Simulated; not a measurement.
# Bi on Zr(0001), fcc start, 2x2 cell: photoemission fingerprints

Aim: how the adsorbate changes the work function, the valence spectrum and the core levels in Bi on Zr(0001), fcc start, 2x2 cell.

Method: DFT, PBE, plane-wave PAW, default files, scalar-relativistic.

This is a report of a sequence of runs, with most program output left out.

## (1) Starting point

The cell holds 4 atoms: 4 Zr. Its edges and angles: a = 3.230 Å, b = 3.230 Å, c = 22.755 Å, α = 90.0°, β = 90.0°, γ = 60.0°. It derives from Zr. Vacuum lies along c.

## (2) The clean face

The clean face is the reference for what the added atoms change.

File input.yaml:

```yaml
crystal:
  lattice:
    - [3.23, 0.0, 0.0]
    - [1.615, 2.7972620542, 0.0]
    - [0.0, 0.0, 22.755]
  atoms:
    - { symbol: Zr, position: [0.0, 0.0, 0.670402109] }
    - { symbol: Zr, position: [0.666666667, 0.666666667, 0.556800703] }
    - { symbol: Zr, position: [0.0, 0.0, 0.443199297] }
    - { symbol: Zr, position: [0.666666667, 0.666666667, 0.329597891] }
kpoints:
  mp_grid: { grid: [18, 18, 1] }
scf:
  occupations: { method: fermi_dirac, width: 0.05 }
  n_extra_bands: 12
hamiltonian:
  xc: pbe
  pseudopotentials: { kind: paw }
output:
  forces: true
  write_potential: true
  volumetric_format: []
  dos:
    projected: true
    de: 0.05
    e_range: [-30, 12]
    method: { smearing: { sigma: 0.1, scheme: gaussian } }
efield:
  axis: 3
  dipole_correction: true
relax:
  f_tol: 0.03
  max_steps: 50
  constraints: [{ sites: [2, 3] }]
```

Run with:

```
$ dft run input.yaml --threads 8 --pin off --max-ram 20480MiB --backend cpu --events-out ev --progress --plain --runs-dir out
```

Wall time 11 s (8 threads of Arm Neoverse V2, shared host); peak memory 0.8 GiB.

Relaxation path:

| step | energy less that of the first step (eV) | largest force component (eV/Å) |
| --- | --- | --- |
| 1 | 0.0000 | 0.6210 |
| 2 | -0.0241 | 0.5316 |
| 3 | -0.0446 | 0.0689 |
| 4 | -0.0452 | 0.0247 |

Forces are held to the 6 operations that the run works with; a distortion that breaks them can't arise in this run.

The atoms that moved most (Å):

```
atom     dx     dy      dz  length
 Zr2  0.000  0.000   0.090   0.090
 Zr1  0.000  0.000  -0.063   0.063
```

Final coordinates:

```xyz
4
Lattice="3.2300 0.0000 0.0000 1.6150 2.7973 0.0000 0.0000 0.0000 22.7550" Properties=species:S:1:pos:R:3
Zr    0.0000    0.0000   15.1916
Zr    3.2300    1.8648   12.7604
Zr    0.0000    0.0000   10.0850
Zr    3.2300    1.8648    7.5000
```

This step gave:

- free energy: -16733.4937 eV
- energy at zero smearing: -16733.4638 eV
- smearing term TS: 0.05965 eV
- Fermi energy: 4.186 eV
- symmetry operations: 6
- zero of energy: Fermi level
- share of occupied states in no projected shell: 0.0069 of the occupied states in the window
- DOS at the Fermi level: 7.377 states/eV/cell
- work function, upper face: 4.159 eV
- work function, lower face: 4.181 eV

The DOS has structure finer than the step of the table below, so its rows give means over 1 eV, whole bins alone (the curve runs from -29.1 to 2.77 eV). Peaks (eV: height): total -27.2: 26.1, -26.7: 27.0, -0.8: 8.27, 0.9: 9.67; Zr 4d -0.8: 7.21, 0.4: 7.21, 0.9: 8.62, 1.7: 6.59; Zr 5s -3.8: 0.850, -2.7: 1.38, -2.2: 1.24, -0.8: 0.781; Zr 5p* 0.7: 0.618, 1.4: 0.607, 1.8: 0.480, 2.5: 0.297; Zr 4p -27.2: 25.6, -26.7: 26.7.

* holds the states left over by the projection beside any projected weight of its own. The DOS by E, zero at the Fermi level; means over each step; values in states/eV/cell:

```
E (eV)   total    Zr 4d    Zr 5s   Zr 5p*   Zr 4p
   -28  0.0370   3.0e-4   2.2e-4        0  0.0365
   -27    19.4    0.170    0.121        0    19.1
   -26    4.61   0.0192  0.00666        0    4.59
   -25       0        0        0        0       0
   -24       0        0        0        0       0
   -23       0        0        0        0       0
   -22       0        0        0        0       0
   -21       0        0        0        0       0
   -20       0        0        0        0       0
   -19       0        0        0        0       0
   -18       0        0        0        0       0
   -17       0        0        0        0       0
   -16       0        0        0        0       0
   -15       0        0        0        0       0
   -14       0        0        0        0       0
   -13       0        0        0        0       0
   -12       0        0        0        0       0
   -11       0        0        0        0       0
   -10       0        0        0        0       0
    -9       0        0        0        0       0
    -8       0        0        0        0       0
    -7       0        0        0        0       0
    -6       0        0   1.2e-5        0       0
    -5   0.208  0.00203    0.202  0.00349       0
    -4   0.614   0.0444    0.552   0.0181       0
    -3    2.18     1.05     1.08   0.0525       0
    -2    4.66     3.74    0.821   0.0990       0
    -1    5.67     5.07    0.410    0.188       0
     0    6.27     5.43    0.480    0.367       0
     1    7.25     6.28    0.425    0.541       0
     2    4.50     4.00    0.199    0.308       0
```

The planar mean, electrostatic potential oscillates, so the rows of the table below give means over windows of 1 Å about each position, cut where the curve ends. Its maxima inside the range that stand out by 2 % of the span (Å: eV): 8.8: -0.0689, 11.4: 0.223, 13.9: -1.02. Its minima: 7.5: -18.1, 10.1: -17.9, 12.8: -17.8, 15.2: -18.1.

From the Fermi level. Planar mean, electrostatic potential against z; means over each step:

```
z (Å)  planar mean, electrostatic potential (eV)
    0                                       4.17
    1                                       4.18
    2                                       4.18
    3                                       4.18
    4                                       4.15
    5                                       3.85
    6                                       1.57
    7                                      -10.9
    8                                      -10.5
    9                                      -2.32
   10                                      -15.2
   11                                      -3.98
   12                                      -6.20
   13                                      -14.0
   14                                      -2.70
   15                                      -14.7
   16                                      -5.74
   17                                       2.77
   18                                       3.99
   19                                       4.14
   20                                       4.16
   21                                       4.16
   22                                       4.16
```

The spectra weight each projected shell by its atomic cross section (Dirac–Hartree–Slater) and angular factor, for unpolarised light with the analyser at 90° from the beam. Broadening, on top of any smearing of the DOS itself: a Gaussian of 0.1 eV and a Lorentzian of 0.1 eV plus 0.05 times the binding energy (full widths), Fermi edge at 20 K. Each atom is damped by exp[−depth/(λ cos θ)], θ = 45° from the normal, λ from the universal curve. Curves are cut 10 eV under the photon energy, above any shell that the free atom's threshold puts out of reach, or at the lower edge of the window: 11.2 eV at 21.2 eV, 29.1 eV at 40.8 eV, 29.1 eV at 1486.7 eV, 29.1 eV at 2150 eV and 29.1 eV at 8047.8 eV. Dipole terms alone, which is rough above 3 keV; no background, satellites or final-state effects.

How the area divides among the shells (%):

| shell | 21.2 eV | 40.8 eV | 1486.7 eV | 2150 eV | 8047.8 eV |
| --- | --- | --- | --- | --- | --- |
| Zr 5s | 0.2 | 0.4 | 1.4 | 1.6 | 3.8 |
| Zr 4p | 0.0 | 71.9 | 87.7 | 90.6 | 94.1 |
| Zr 4d | 99.7 | 27.7 | 10.8 | 7.7 | 2.1 |

Cross sections used, in Mb an electron:

| shell | 21.2 eV | 40.8 eV | 1486.7 eV | 2150 eV | 8047.8 eV |
| --- | --- | --- | --- | --- | --- |
| Zr 5s | 0.033 | 0.038 | 2.2e-4 | 1.1e-4 | 7.7e-6 |
| Zr 4p | - | 1.0 | 0.0024 | 0.0011 | 3.5e-5 |
| Zr 4d | 5.5 | 0.79 | 5.6e-4 | 1.8e-4 | 1.5e-6 |

At the Fermi level the DOS is 7.38 states/eV a cell, and on the broadened curves Zr 4d holds 86 % of the total there.

## (3) Relaxing the atoms

System of this step: Zr16Bi. The cell holds 17 atoms: 1 Bi and 16 Zr. Its edges and angles: a = 6.460 Å, b = 6.460 Å, c = 24.605 Å, α = 90.0°, β = 90.0°, γ = 60.0°. It derives from Zr. How the cell was made: adsorbate; added: Bi; site: fcc; coverage 0.25 monolayer; cell: 2x2; on one face. Regions: ad, 1 atom (1 Bi); L1, 4 atoms (4 Zr); L2, 4 atoms (4 Zr); L3, 4 atoms (4 Zr); rest, 4 atoms (4 Zr). Vacuum lies along c.

The cut or typed positions aren't at rest, and spectra shift with geometry, so the relaxation comes first. 8 atoms are held to stand for the bulk. A dipole correction cancels the field between unlike faces.

File input.yaml:

```yaml
crystal:
  lattice:
    - [6.46, 0.0, 0.0]
    - [3.23, 5.5945241084, 0.0]
    - [0.0, 0.0, 24.605]
  atoms:
    - { symbol: Bi, position: [0.168706861, 0.166666667, 0.695183906] }
    - { symbol: Zr, position: [0.0, 0.0, 0.619995936] }
    - { symbol: Zr, position: [0.5, 0.0, 0.619995936] }
    - { symbol: Zr, position: [0.0, 0.5, 0.619995936] }
    - { symbol: Zr, position: [0.5, 0.5, 0.619995936] }
    - { symbol: Zr, position: [0.833333333, 0.333333333, 0.514935989] }
    - { symbol: Zr, position: [0.333333333, 0.333333333, 0.514935989] }
    - { symbol: Zr, position: [0.833333333, 0.833333333, 0.514935989] }
    - { symbol: Zr, position: [0.333333333, 0.833333333, 0.514935989] }
    - { symbol: Zr, position: [0.0, 0.0, 0.409876041] }
    - { symbol: Zr, position: [0.5, 0.0, 0.409876041] }
    - { symbol: Zr, position: [0.0, 0.5, 0.409876041] }
    - { symbol: Zr, position: [0.5, 0.5, 0.409876041] }
    - { symbol: Zr, position: [0.833333333, 0.333333333, 0.304816094] }
    - { symbol: Zr, position: [0.333333333, 0.333333333, 0.304816094] }
    - { symbol: Zr, position: [0.833333333, 0.833333333, 0.304816094] }
    - { symbol: Zr, position: [0.333333333, 0.833333333, 0.304816094] }
kpoints:
  mp_grid: { grid: [6, 6, 1] }
scf:
  occupations: { method: fermi_dirac, width: 0.05 }
  n_extra_bands: 14
hamiltonian:
  xc: pbe
  pseudopotentials: { kind: paw }
output:
  forces: true
  write_potential: true
  volumetric_format: []
efield:
  axis: 3
  dipole_correction: true
relax:
  f_tol: 0.03
  max_steps: 45
  constraints: [{ sites: [9, 10, 11, 12, 13, 14, 15, 16] }]
```

Wall time 2.8 min (8 threads); peak memory 4.4 GiB.

The steps of the relaxation:

| step | energy less that of the first step (eV) | largest force component (eV/Å) |
| --- | --- | --- |
| 1 | 0.0000 | 6.2190 |
| 2 | -1.2991 | 1.7054 |
| 3 | -1.5403 | 0.2766 |
| 4 | -1.5541 | 0.0255 |
| 5 | -1.5541 | 0.0255 |

The atoms that moved most (Å):

| atom | dx | dy | dz | length |
| --- | --- | --- | --- | --- |
| Bi1 | 0.000 | 0.000 | 0.435 | 0.435 |
| Zr5 | -0.003 | 0.000 | 0.131 | 0.131 |
| Zr6 | -0.042 | 0.023 | 0.094 | 0.106 |
| Zr9 | -0.003 | -0.045 | 0.092 | 0.103 |
| Zr7 | 0.036 | 0.023 | 0.091 | 0.100 |
| Zr3 | 0.036 | -0.021 | -0.080 | 0.090 |
| Zr4 | -0.001 | 0.040 | -0.076 | 0.086 |
| Zr2 | -0.034 | -0.019 | -0.073 | 0.083 |

This step gave:

- free energy: -79331.9038 eV
- energy at zero smearing: -79331.7994 eV
- smearing term TS: 0.2088 eV
- Fermi energy: 3.954 eV
- symmetry operations: 1
- work function, upper face: 4.564 eV
- work function, lower face: 4.176 eV

The relaxation ends 91 meV an atom lower, with a largest force component of 0.025 eV/Å on the free atoms. For the work function, upper face, step 2 gave 4.16 eV; this run, with 17 atoms, gives 4.56 eV (+10 %).

## (4) Bands by layer

This is the main run. States are solved along the surface zone's path and weighed by where they lie along the normal, since photoemission sees the top layers. The cell holds 4 small cells, so the bands are unfolded.

File input.yaml:

```yaml
crystal:
  lattice:
    - [6.46, 0.0, 0.0]
    - [3.23, 5.5945241084, 0.0]
    - [0.0, 0.0, 24.605]
  atoms:
    - { symbol: Bi, position: [0.1686436032, 0.1666573047, 0.7128493837] }
    - { symbol: Zr, position: [-0.0035310213, -0.0034357093, 0.6170296184] }
    - { symbol: Zr, position: [0.5074777587, -0.0037837708, 0.6167509077] }
    - { symbol: Zr, position: [-0.0037061144, 0.5072269821, 0.6168927138] }
    - { symbol: Zr, position: [0.4995075664, 0.5000119625, 0.6253156564] }
    - { symbol: Zr, position: [0.8248063541, 0.3373670374, 0.5187716834] }
    - { symbol: Zr, position: [0.3369328871, 0.3374200554, 0.5186205775] }
    - { symbol: Zr, position: [0.8333450465, 0.8333363291, 0.514448418] }
    - { symbol: Zr, position: [0.336905486, 0.8252423588, 0.5186945136] }
    - { symbol: Zr, position: [0.0, 0.0, 0.409876041] }
    - { symbol: Zr, position: [0.5, 0.0, 0.409876041] }
    - { symbol: Zr, position: [0.0, 0.5, 0.409876041] }
    - { symbol: Zr, position: [0.5, 0.5, 0.409876041] }
    - { symbol: Zr, position: [0.833333333, 0.333333333, 0.304816094] }
    - { symbol: Zr, position: [0.333333333, 0.333333333, 0.304816094] }
    - { symbol: Zr, position: [0.833333333, 0.833333333, 0.304816094] }
    - { symbol: Zr, position: [0.333333333, 0.833333333, 0.304816094] }
kpoints:
  mp_grid: { grid: [6, 6, 1] }
scf:
  occupations: { method: fermi_dirac, width: 0.05 }
  n_extra_bands: 25
hamiltonian:
  xc: pbe
  pseudopotentials: { kind: paw }
output:
  forces: true
  write_potential: true
  volumetric_format: []
  dos:
    projected:
      site_lists:
        adsorbate: [0]
        layer_1: [1, 2, 3, 4]
        layer_2: [5, 6, 7, 8]
        layer_3: [9, 10, 11, 12]
        other_layers: [13, 14, 15, 16]
    de: 0.05
    e_range: [-30, 12]
    method: { smearing: { sigma: 0.15, scheme: gaussian } }
  eigenstates:
    kpoints:
      - [0.33333333, -0.33333333, 0.0]
      - [0.25, -0.375, 0.0]
      - [0.16666667, -0.41666667, 0.0]
      - [0.08333333, -0.45833333, 0.0]
      - [0.0, 0.5, 0.0]
      - [-0.08333333, 0.45833333, 0.0]
      # [... 29 more points ...]
      - [0.25, 0.5, 0.0]
      - [0.29166667, -0.41666667, 0.0]
    e_range: [-8.0, 4.0]
    unfold:
      supercell_matrix: [[2, 0, 0], [0, 2, 0], [0, 0, 1]]
      layers:
        axis: 3
        edges: [0.142248, 0.433344, 0.433444, 0.571943, 0.572043, 0.875416]
efield:
  axis: 3
  dipole_correction: true
```

Run time: 3.2 min. Hardware: 8 threads; peak memory 6.9 GiB; 25 min of CPU time.

This step gave:

| Item | Value |
| --- | --- |
| Fermi energy | 3.950 eV |
| share of occupied states in no projected shell | 0.0067 of the occupied states in the window |
| DOS at the Fermi level | 25.58 states/eV/cell |
| work function, upper face | 4.565 eV |
| work function, lower face | 4.175 eV |

A(k,E), total over k along the path and E. Zero: Fermi level.

Values in eV⁻¹, 12 rows by 16 columns, each cell a mean:
```
1.0 1.8 2.9 2.6 3.7 6.5 7.8 7.4 5.4 3.1 3.2 3.7 3.2 3.1 2.0 1.0
4.0 3.7 3.0 2.7 3.4 4.9 5.0 5.0 4.4 3.1 3.0 2.3 2.1 2.7 3.4 4.0
3.8 3.8 3.4 3.5 3.7 2.3 1.7 1.8 2.9 3.4 2.2 1.7 1.7 2.0 3.4 3.8
5.2 4.0 3.9 3.5 1.5 0.5 0.3 0.4 0.8 2.0 2.8 2.5 2.3 2.5 3.5 5.1
2.3 3.4 2.8 1.9 1.4 0.4 0.3 0.3 0.7 1.7 2.2 2.4 2.4 3.0 3.5 2.3
0.3 0.4 1.3 1.5 1.4 1.6 1.1 1.3 1.7 1.4 2.1 3.0 3.3 2.4 0.7 0.3
0.1 0.1 0.2 1.0 1.2 1.1 1.4 1.3 1.1 1.3 0.9 0.4 0.3 0.2 0.1 0.1
0.1 0.1 0.1 0.2 1.0 1.1 1.2 1.2 1.1 0.7 0.1 0.1 0.1 0.1 0.1 0.1
0.0 0.0 0.0 0.1 0.2 0.9 1.1 1.1 0.6 0.1 0.1 0.1 0.1 0.1 0.0 0.0
0.0 0.0 0.0 0.0 0.1 0.1 0.2 0.2 0.1 0.0 0.0 0.0 0.0 0.0 0.0 0.0
0.0 0.0 0.0 0.0 0.0 0.0 0.1 0.0 0.0 0.0 0.0 0.0 0.0 0.0 0.0 0.0
0.0 0.0 0.0 0.0 0.0 0.0 0.0 0.0 0.0 0.0 0.0 0.0 0.0 0.0 0.0 0.0
```
Columns: k along the path (Å⁻¹) from 0 to 3.07; rows upwards: E (eV) from -7.7 to 1.50.

A(k,E), top over k along the path and E. Zero: Fermi level.

Ten even steps from '_' (0.00 eV⁻¹) to '@' (2.72 eV⁻¹), each cell a mean:
```
....::--------::==++**++++++++**==----::--::::::::::::::....
::::::::::::::::::==##@@@@@@%%++------------::::::------::::
::::::::::::::::::==++==========--::::::::::::::::::::----::
**++==----::::--==----::--::::--==----::::..::::::::::--==**
====--------====::::::::::::::::::--::::::::::::::::::--====
--------====--::::::..______....::::::::::::......::::------
========------::....__________....::------::::..::::----====
========----::::..______________....::::::------------==--==
....::--::::::....______________......::::::....::----::::..
________..::........__________..........::----------::______
__________............................::::::::::....________
______________....__..::::::....__......____________________
________________....__________....__________________________
____________________............____________________________
____________________________________________________________
____________________________________________________________
____________________________________________________________
____________________________________________________________
____________________________________________________________
____________________________________________________________
____________________________________________________________
____________________________________________________________
```
Columns: k along the path (Å⁻¹) from 0 to 3.07; rows upwards: E (eV) from -7.7 to 1.50.

A(k,E), middle over k along the path and E. Zero: Fermi level.

Ten even steps from '0' (0.00 eV⁻¹) to '9' (2.98 eV⁻¹), each cell a mean:
```
001222234655555653333333221000
001122222369997533345443322100
112222222345555422222111222121
433332223332222332221111123333
223211233221111233211111123432
443333332100000122222222223344
764344321000000001222222222367
555322220000000001111111112445
123532111000000012222211124421
000122111210000111112344453100
000002100122122110123333210000
000000210011111001120000000000
000000021000000001100000000000
000000011011001011000000000000
000000001200000110000000000000
000000000022112100000000000000
000000000000110000000000000000
000000000000000000000000000000
000000000000000000000000000000
000000000000000000000000000000
000000000000000000000000000000
000000000000000000000000000000
```
Columns: k along the path (Å⁻¹) from 0 to 3.07; rows upwards: E (eV) from -7.7 to 1.50.

A(k,E), bottom over k along the path and E. Zero: Fermi level.

Ten even steps from '_' (0.01 eV⁻¹) to '@' (4.70 eV⁻¹), each cell a mean:
```
____....::::..::--++**++++++++**==::....::----------..______
____..::::::..::::--**@@@@@@##++--::::::==--::::::----::____
----==--::::::----==++++++++++==--------::::::..::::--====--
##**==--::::::::==++==--------====------::........::::--++##
::::--==--::--====--::::....::::----::................----::
========++**++--::..____________..::--::............::----==
====----------..__________________....::::::::::::::::--====
::----::........____________________......::::::::::------::
__....::::........______________....::::::::::::::----::..__
________............__________..........::--------::..______
__________......__................__....::........__________
____________......__..........____......____________________
______________......__________....__________________________
________________..__............____________________________
__________________..__________..____________________________
____________________..........______________________________
____________________________________________________________
____________________________________________________________
____________________________________________________________
____________________________________________________________
____________________________________________________________
____________________________________________________________
```
Columns: k along the path (Å⁻¹) from 0 to 3.07; rows upwards: E (eV) from -7.7 to 1.50.

(Part 1 of 2 ends here.)

[Logs are printed without paths, hosts, clocks, repeated set-up lines and the standing remarks that a program may print on its own settings, such as how far it seeks lower states.]

[Hosts, paths, dates, database ids (printed as entryN), source tags and the programs' standing remarks are cut or masked in the printed files.]

[Maps of the electrostatic potential energy from the program leave out the sawtooth potential of an applied field or a dipole correction, so their vacuum need not be flat; work functions include it.]
